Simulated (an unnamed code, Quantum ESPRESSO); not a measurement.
# Ballistic transmission: C2 chain between two Ir chains, part 3 of 4

Aim: the zero-bias transmission with pwcond for this junction: C2 chain between two Ir chains.

Quantum ESPRESSO 7.5; plane-wave DFT, LDA, GBRV ultrasoft pseudopotentials; cross-check by the unnamed code with PAW datasets.

So far. Step 3 (The open system): The run is unpolarised; a magnetic state was not tried, may lie lower and would change T. Step 3 (The open system): At no point does T exceed the number of channels. That doesn't clear the run: at some energies its lead has fewer channels than the second code's.

## (4) The open system, with nz1 = 11

Level of this step: transmission by pwcond, lead and junction from one cell; plane-wave DFT, LDA, GBRV ultrasoft pseudopotentials (Quantum ESPRESSO).

How much does a setting matter? One run is repeated with a change.

The input, cond.w.in:

```
&inputcond
  outdir = './out'
  prefixt = 'scf'
  tran_file = 'cond.w.dat'
  bdl = 0.6133333333
  bds = 4.6196000000
  ikind = 1
  ewind = 4.0
  epsproj = 1e-05
  nz1 = 11
  energy0 = 2.0
  denergy = -0.1
/
1
  0.00000000 0.00000000 1.00000000
41
```

The run is started by

```bash
$ OMP_NUM_THREADS=1 mpirun -n 4 pwcond.x -in cond.w.in > cond.w.out
```

The program printed:

```text
[banner, memory and clock lines left out]
Program PWCOND v.7.5 starts
[citation notice left out]

[...]
./out/scf.save/

[...]
negative rho (up, down):  4.421E+00 0.000E+00
     Reading collected, re-writing distributed wavefunctions

===== INPUT FILE containing all the regions =====

     GEOMETRY:

     lattice parameter (alat)  =      14.1729  a.u.
     the volume                =   13151.7869 (a.u.)^3
     the cross section         =     200.8724 (a.u.)^2
     l of the unit cell        =       4.6196 (alat)
     number of atoms/cell      =           16
     number of atomic types    =            2

     crystal axes: (cart. coord. in units of alat)
               a(1) = (  1.0000  0.0000  0.0000 )
               a(2) = (  0.0000  1.0000  0.0000 )
               a(3) = (  0.0000  0.0000  4.6196 )

   Cartesian axes

     site n.     atom                  positions (alat units)
          1        Ir     tau(  1)=(  0.5000  0.5000  4.6196  )
          2        Ir     tau(  2)=(  0.5000  0.5000  0.3067  )
          3        Ir     tau(  3)=(  0.5000  0.5000  0.6133  )
          4        Ir     tau(  4)=(  0.5000  0.5000  0.9200  )
          5        Ir     tau(  5)=(  0.5000  0.5000  1.2267  )
          6        Ir     tau(  6)=(  0.5000  0.5000  1.5333  )
          7        Ir     tau(  7)=(  0.5000  0.5000  1.8400  )
          8        C      tau(  8)=(  0.5000  0.5000  2.0745  )
          9        C      tau(  9)=(  0.5000  0.5000  2.2385  )
         10        Ir     tau( 10)=(  0.5000  0.5000  2.4729  )
         11        Ir     tau( 11)=(  0.5000  0.5000  2.7796  )
         12        Ir     tau( 12)=(  0.5000  0.5000  3.0863  )
         13        Ir     tau( 13)=(  0.5000  0.5000  3.3929  )
         14        Ir     tau( 14)=(  0.5000  0.5000  3.6996  )
         15        Ir     tau( 15)=(  0.5000  0.5000  4.0063  )
         16        Ir     tau( 16)=(  0.5000  0.5000  4.3129  )

     nr1s                      =           54
     nr2s                      =           54
     nr3s                      =          243
     nr1sx                     =           54
     nr2sx                     =           54
     nr3sx                     =          243
     nr1                       =           60
     nr2                       =           60
     nr3                       =          288
     nr1x                      =           60
     nr2x                      =           60
     nr3x                      =          288

 _______________________________
  Radii of nonlocal spheres:

     type       ibeta     ang. mom.          radius (alat units)
       Ir         1         0                    0.1805
       Ir         2         0                    0.1805
       Ir         3         1                    0.1805
       Ir         4         1                    0.1805
       Ir         5         1                    0.1805
       Ir         6         2                    0.1805
       Ir         7         2                    0.1805
       C          1         0                    0.0930
       C          2         0                    0.0930
       C          3         1                    0.0930
       C          4         1                    0.0930
----- General information -----

--- T calc. with identical leads (ikind=1) ---

     nrx                       =           54
     nry                       =           54
     nz1                       =           11

     energy0               =         2.0E+00
     denergy               =        -1.0E-01
     nenergy               =         41
     ecut2d                =         3.4E+01
     ewind                 =         4.0E+00
     epsproj               =         1.0E-05

     number of k_|| points=    1
                       cryst. coord.
        k(    1) = (   0.0000000   0.0000000), wk =   1.0000000
----- Information about left/right lead -----

     nocros                   =           21
     noins                    =           21
     norb                     =           63
     norbf                    =          289
     nrz                      =           32

      iorb      type   ibeta   ang. mom.   m       position (alat)
        1        1       1        0        1   taunew(   1)=(  0.5000  0.5000  0.0000)
        2        1       2        0        1   taunew(   2)=(  0.5000  0.5000  0.0000)
[...]
63        1       7        2        5   taunew(  63)=(  0.5000  0.5000  0.6133)
    k slab    z(k)  z(k+1)     crossing(iorb=1,norb)
    1   0.0000 0.0192 0.0192   111111111111111111111000000000000000000000000000000000000000000
    2   0.0192 0.0383 0.0192   111111111111111111111000000000000000000000000000000000000000000
[...]
32   0.5942 0.6133 0.0192   000000000000000000000000000000000000000000111111111111111111111
----- Information about scattering region -----

     noins                    =          247
     norb                     =          289
     norbf                    =          289
     nrz                      =          211

      iorb      type   ibeta   ang. mom.   m       position (alat)
        1        1       1        0        1   taunew(   1)=(  0.5000  0.5000  0.0000)
        2        1       2        0        1   taunew(   2)=(  0.5000  0.5000  0.0000)
[...]
289        1       7        2        5   taunew( 289)=(  0.5000  0.5000  4.0063)
 ngper, shell number =          545          70
 ngper, n2d =          545         134
---  E-Ef =    2.0000000  k =    0.0000000   0.0000000
---  ie =          1  ik =          1
 Nchannels of the left tip =            3
 Right moving states:
   k1(2pi/a)   k2(2pi/a)   E-Ef (eV)
  -0.0356753   0.0000035   2.0000000
  -0.0356753   0.0000035   2.0000000
  -0.2846043   0.0000115   2.0000000
 Left moving states:
   k1(2pi/a)   k2(2pi/a)   E-Ef (eV)
   0.0356753   0.0000035   2.0000000
   0.0356753   0.0000035   2.0000000
   0.2846043   0.0000115   2.0000000

 to transmit
 Band j to band i transmissions and reflections:
    j         i     |T_ij|^2    |R_ij|^2

    1 -->     1     0.63746     0.36211
    1 -->     2     0.00000     0.00044
    1 -->     3     0.00000     0.00000
   Total T_j, R_j =    0.63746  0.36254

    2 -->     1     0.00000     0.00044
    2 -->     2     0.63746     0.36211
    2 -->     3     0.00000     0.00000
   Total T_j, R_j =    0.63746  0.36254

    3 -->     1     0.00000     0.00000
    3 -->     2     0.00000     0.00000
    3 -->     3     0.05103     0.94897
   Total T_j, R_j =    0.05103  0.94897

E-Ef(ev), T(x2 spins) =    2.0000000   2.6518715
---  E-Ef =    1.9000000  k =    0.0000000   0.0000000
---  ie =          2  ik =          1
 Nchannels of the left tip =            3
 Right moving states:
   k1(2pi/a)   k2(2pi/a)   E-Ef (eV)
  -0.0559873   0.0000035   1.9000000
  -0.0559873   0.0000035   1.9000000
  -0.2901788   0.0000117   1.9000000
 Left moving states:
   k1(2pi/a)   k2(2pi/a)   E-Ef (eV)
   0.0559873   0.0000035   1.9000000
   0.0559873   0.0000035   1.9000000
   0.2901788   0.0000117   1.9000000

 to transmit
 Band j to band i transmissions and reflections:
    j         i     |T_ij|^2    |R_ij|^2

    1 -->     1     0.83171     0.16782
    1 -->     2     0.00000     0.00047
    1 -->     3     0.00000     0.00000
   Total T_j, R_j =    0.83171  0.16829

    2 -->     1     0.00000     0.00047
    2 -->     2     0.83171     0.16782
    2 -->     3     0.00000     0.00000
   Total T_j, R_j =    0.83171  0.16829

    3 -->     1     0.00000     0.00000
    3 -->     2     0.00000     0.00000
    3 -->     3     0.05238     0.94762
   Total T_j, R_j =    0.05238  0.94762

E-Ef(ev), T(x2 spins) =    1.9000000   3.4316032
---  E-Ef =    1.8000000  k =    0.0000000   0.0000000
---  ie =          3  ik =          1
 Nchannels of the left tip =            3
 Right moving states:
   k1(2pi/a)   k2(2pi/a)   E-Ef (eV)
  -0.0722638   0.0000034   1.8000000
  -0.0722638   0.0000034   1.8000000
  -0.2957598   0.0000118   1.8000000
 Left moving states:
   k1(2pi/a)   k2(2pi/a)   E-Ef (eV)
   0.0722638   0.0000034   1.8000000
   0.0722638   0.0000034   1.8000000
   0.2957598   0.0000118   1.8000000

 to transmit
 Band j to band i transmissions and reflections:
    j         i     |T_ij|^2    |R_ij|^2

    1 -->     1     0.90475     0.09483
    1 -->     2     0.00000     0.00042
    1 -->     3     0.00000     0.00000
   Total T_j, R_j =    0.90475  0.09525

    2 -->     1     0.00000     0.00042
    2 -->     2     0.90475     0.09483
    2 -->     3     0.00000     0.00000
   Total T_j, R_j =    0.90475  0.09525

    3 -->     1     0.00000     0.00000
    3 -->     2     0.00000     0.00000
    3 -->     3     0.05391     0.94609
   Total T_j, R_j =    0.05391  0.94609

E-Ef(ev), T(x2 spins) =    1.8000000   3.7268358
[... further energies and points left out ...]
---  E-Ef =   -1.8000000  k =    0.0000000   0.0000000
---  ie =         39  ik =          1
 Nchannels of the left tip =            4
 Right moving states:
   k1(2pi/a)   k2(2pi/a)   E-Ef (eV)
   0.1852279   0.0000097  -1.8000000
  -0.4711235   0.0000029  -1.8000000
  -0.4758316   0.0000024  -1.8000000
  -0.4758316   0.0000024  -1.8000000
 Left moving states:
   k1(2pi/a)   k2(2pi/a)   E-Ef (eV)
  -0.1852279   0.0000097  -1.8000000
   0.4711235   0.0000029  -1.8000000
   0.4758316   0.0000024  -1.8000000
   0.4758316   0.0000024  -1.8000000

 to transmit
 Band j to band i transmissions and reflections:
    j         i     |T_ij|^2    |R_ij|^2

    1 -->     1     0.00025     0.98199
    1 -->     2     0.00616     0.01160
    1 -->     3     0.00000     0.00000
    1 -->     4     0.00000     0.00000
   Total T_j, R_j =    0.00641  0.99359

    2 -->     1     0.00666     0.01160
    2 -->     2     0.08511     0.89663
    2 -->     3     0.00000     0.00000
    2 -->     4     0.00000     0.00000
   Total T_j, R_j =    0.09177  0.90823

    3 -->     1     0.00000     0.00000
    3 -->     2     0.00000     0.00000
    3 -->     3     0.99250     0.00022
    3 -->     4     0.00000     0.00728
   Total T_j, R_j =    0.99250  0.00750

    4 -->     1     0.00000     0.00000
    4 -->     2     0.00000     0.00000
    4 -->     3     0.00000     0.00728
    4 -->     4     0.99250     0.00022
   Total T_j, R_j =    0.99250  0.00750

E-Ef(ev), T(x2 spins) =   -1.8000000   4.1663678
---  E-Ef =   -1.9000000  k =    0.0000000   0.0000000
---  ie =         40  ik =          1
 Nchannels of the left tip =            4
 Right moving states:
   k1(2pi/a)   k2(2pi/a)   E-Ef (eV)
   0.1259673   0.0000094  -1.9000000
  -0.4773038   0.0000033  -1.9000000
  -0.4877493   0.0000024  -1.9000000
  -0.4877493   0.0000024  -1.9000000
 Left moving states:
   k1(2pi/a)   k2(2pi/a)   E-Ef (eV)
  -0.1259673   0.0000094  -1.9000000
   0.4773038   0.0000033  -1.9000000
   0.4877493   0.0000024  -1.9000000
   0.4877493   0.0000024  -1.9000000

 to transmit
 Band j to band i transmissions and reflections:
    j         i     |T_ij|^2    |R_ij|^2

    1 -->     1     0.00009     0.99067
    1 -->     2     0.00414     0.00510
    1 -->     3     0.00000     0.00000
    1 -->     4     0.00000     0.00000
   Total T_j, R_j =    0.00422  0.99578

    2 -->     1     0.00371     0.00510
    2 -->     2     0.08433     0.90686
    2 -->     3     0.00000     0.00000
    2 -->     4     0.00000     0.00000
   Total T_j, R_j =    0.08804  0.91196

    3 -->     1     0.00000     0.00000
    3 -->     2     0.00000     0.00000
    3 -->     3     0.99265     0.00022
    3 -->     4     0.00000     0.00713
   Total T_j, R_j =    0.99265  0.00735

    4 -->     1     0.00000     0.00000
    4 -->     2     0.00000     0.00000
    4 -->     3     0.00000     0.00713
    4 -->     4     0.99265     0.00022
   Total T_j, R_j =    0.99265  0.00735

E-Ef(ev), T(x2 spins) =   -1.9000000   4.1551352
---  E-Ef =   -2.0000000  k =    0.0000000   0.0000000
---  ie =         41  ik =          1
 Nchannels of the left tip =            1
 Right moving states:
   k1(2pi/a)   k2(2pi/a)   E-Ef (eV)
  -0.4834597   0.0000036  -2.0000000
 Left moving states:
   k1(2pi/a)   k2(2pi/a)   E-Ef (eV)
   0.4834597   0.0000036  -2.0000000

 to transmit
 Band j to band i transmissions and reflections:
    j         i     |T_ij|^2    |R_ij|^2

    1 -->     1     0.08215     0.91784
   Total T_j, R_j =    0.08215  0.91784

E-Ef(ev), T(x2 spins) =   -2.0000000   0.1643050
   T_tot     2.00000      0.26519E+01
   T_tot     1.90000      0.34316E+01
   T_tot     1.80000      0.37268E+01
   T_tot     1.70000      0.38761E+01
   T_tot     1.60000      0.39643E+01
   T_tot     1.50000      0.40225E+01
   T_tot     1.40000      0.40641E+01
   T_tot     1.30000      0.40961E+01
   T_tot     1.20000      0.41224E+01
   T_tot     1.10000      0.41469E+01
   T_tot     1.00000      0.41766E+01
   T_tot     0.90000      0.42464E+01
   T_tot     0.80000      0.42732E+01
   T_tot     0.70000      0.42850E+01
   T_tot     0.60000      0.42936E+01
   T_tot     0.50000      0.42972E+01
   T_tot     0.40000      0.42966E+01
   T_tot     0.30000      0.42979E+01
   T_tot     0.20000      0.43065E+01
   T_tot     0.10000      0.43232E+01
   T_tot    -0.00000      0.43558E+01
   T_tot    -0.10000      0.43675E+01
   T_tot    -0.20000      0.43512E+01
   T_tot    -0.30000      0.43258E+01
   T_tot    -0.40000      0.42959E+01
   T_tot    -0.50000      0.42702E+01
   T_tot    -0.60000      0.42554E+01
   T_tot    -0.70000      0.42700E+01
   T_tot    -0.80000      0.42662E+01
   T_tot    -0.90000      0.42708E+01
   T_tot    -1.00000      0.42480E+01
   T_tot    -1.10000      0.42480E+01
   T_tot    -1.20000      0.42268E+01
   T_tot    -1.30000      0.42092E+01
   T_tot    -1.40000      0.41979E+01
   T_tot    -1.50000      0.41906E+01
   T_tot    -1.60000      0.41821E+01
   T_tot    -1.70000      0.41730E+01
   T_tot    -1.80000      0.41664E+01
   T_tot    -1.90000      0.41551E+01
   T_tot    -2.00000      0.16431E+00

[...]
```

Beside the run it was changed from:

```
                                  quantity  this run  unchanged run  difference
 transmission at the Fermi level, one spin     2.178          2.178     -4.4e-4
lead channels at the Fermi level, one spin         6              6           0
```

Over all energies T moves by up to 0.0033, at 2 eV.

The physical values in this table stay within 0.05 %.

## (5) The open system, with nenergy = 0

One more run, with a changed input.

The input, cond.bad.in:

```
&inputcond
  outdir = './out'
  prefixt = 'scf'
  tran_file = 'cond.bad.dat'
  bdl = 0.6133333333
  bds = 4.6196000000
  ikind = 1
  ewind = 4.0
  epsproj = 1e-05
  nz1 = 7
  energy0 = 2.0
  denergy = -0.1
/
1
  0.00000000 0.00000000 1.00000000
0
```

The run is started by

```bash
$ OMP_NUM_THREADS=1 mpirun -n 4 pwcond.x -in cond.bad.in > cond.bad.out
```

The program printed:

```text
[banner, memory and clock lines left out]
Program PWCOND v.7.5 starts
[citation notice left out]

[...]
./out/scf.save/

[...]
negative rho (up, down):  4.421E+00 0.000E+00
     Reading collected, re-writing distributed wavefunctions

===== INPUT FILE containing all the regions =====

     GEOMETRY:

     lattice parameter (alat)  =      14.1729  a.u.
     the volume                =   13151.7869 (a.u.)^3
     the cross section         =     200.8724 (a.u.)^2
     l of the unit cell        =       4.6196 (alat)
     number of atoms/cell      =           16
     number of atomic types    =            2

     crystal axes: (cart. coord. in units of alat)
               a(1) = (  1.0000  0.0000  0.0000 )
               a(2) = (  0.0000  1.0000  0.0000 )
               a(3) = (  0.0000  0.0000  4.6196 )

   Cartesian axes

     site n.     atom                  positions (alat units)
          1        Ir     tau(  1)=(  0.5000  0.5000  4.6196  )
          2        Ir     tau(  2)=(  0.5000  0.5000  0.3067  )
          3        Ir     tau(  3)=(  0.5000  0.5000  0.6133  )
          4        Ir     tau(  4)=(  0.5000  0.5000  0.9200  )
          5        Ir     tau(  5)=(  0.5000  0.5000  1.2267  )
          6        Ir     tau(  6)=(  0.5000  0.5000  1.5333  )
          7        Ir     tau(  7)=(  0.5000  0.5000  1.8400  )
          8        C      tau(  8)=(  0.5000  0.5000  2.0745  )
          9        C      tau(  9)=(  0.5000  0.5000  2.2385  )
         10        Ir     tau( 10)=(  0.5000  0.5000  2.4729  )
         11        Ir     tau( 11)=(  0.5000  0.5000  2.7796  )
         12        Ir     tau( 12)=(  0.5000  0.5000  3.0863  )
         13        Ir     tau( 13)=(  0.5000  0.5000  3.3929  )
         14        Ir     tau( 14)=(  0.5000  0.5000  3.6996  )
         15        Ir     tau( 15)=(  0.5000  0.5000  4.0063  )
         16        Ir     tau( 16)=(  0.5000  0.5000  4.3129  )

     nr1s                      =           54
     nr2s                      =           54
     nr3s                      =          243
     nr1sx                     =           54
     nr2sx                     =           54
     nr3sx                     =          243
     nr1                       =           60
     nr2                       =           60
     nr3                       =          288
     nr1x                      =           60
     nr2x                      =           60
     nr3x                      =          288

 _______________________________
  Radii of nonlocal spheres:

     type       ibeta     ang. mom.          radius (alat units)
       Ir         1         0                    0.1805
       Ir         2         0                    0.1805
       Ir         3         1                    0.1805
       Ir         4         1                    0.1805
       Ir         5         1                    0.1805
       Ir         6         2                    0.1805
       Ir         7         2                    0.1805
       C          1         0                    0.0930
       C          2         0                    0.0930
       C          3         1                    0.0930
       C          4         1                    0.0930
----- General information -----

--- T calc. with identical leads (ikind=1) ---

     nrx                       =           54
     nry                       =           54
     nz1                       =            7

     energy0               =         2.0E+00
     denergy               =        -1.0E-01
     nenergy               =          0
     ecut2d                =         3.4E+01
     ewind                 =         4.0E+00
     epsproj               =         1.0E-05

     number of k_|| points=    1
                       cryst. coord.
        k(    1) = (   0.0000000   0.0000000), wk =   1.0000000
----- Information about left/right lead -----

     nocros                   =           21
     noins                    =           21
     norb                     =           63
     norbf                    =          289
     nrz                      =           32

      iorb      type   ibeta   ang. mom.   m       position (alat)
        1        1       1        0        1   taunew(   1)=(  0.5000  0.5000  0.0000)
        2        1       2        0        1   taunew(   2)=(  0.5000  0.5000  0.0000)
[...]
63        1       7        2        5   taunew(  63)=(  0.5000  0.5000  0.6133)
    k slab    z(k)  z(k+1)     crossing(iorb=1,norb)
    1   0.0000 0.0192 0.0192   111111111111111111111000000000000000000000000000000000000000000
    2   0.0192 0.0383 0.0192   111111111111111111111000000000000000000000000000000000000000000
[...]
32   0.5942 0.6133 0.0192   000000000000000000000000000000000000000000111111111111111111111
----- Information about scattering region -----

     noins                    =          247
     norb                     =          289
     norbf                    =          289
     nrz                      =          211

      iorb      type   ibeta   ang. mom.   m       position (alat)
        1        1       1        0        1   taunew(   1)=(  0.5000  0.5000  0.0000)
        2        1       2        0        1   taunew(   2)=(  0.5000  0.5000  0.0000)
[...]
289        1       7        2        5   taunew( 289)=(  0.5000  0.5000  4.0063)
 ngper, shell number =          545          70
 ngper, n2d =          545         124

[...]
```

The run finished, but its numbers are not taken as the system's. The fault: no energies.

[end of part 3 of 4]

[Logs are printed without paths, hosts, clocks, repeated set-up lines and the standing remarks that a program may print on its own settings, such as how far it seeks lower states.]

[Hosts, paths, dates, database ids (printed as entryN), source tags and the programs' standing remarks are cut or masked in the printed files.]

[Maps of the electrostatic potential energy from the unnamed code leave out the sawtooth potential of an applied field or a dipole correction, so their vacuum need not be flat; planar profiles and work functions include it.]
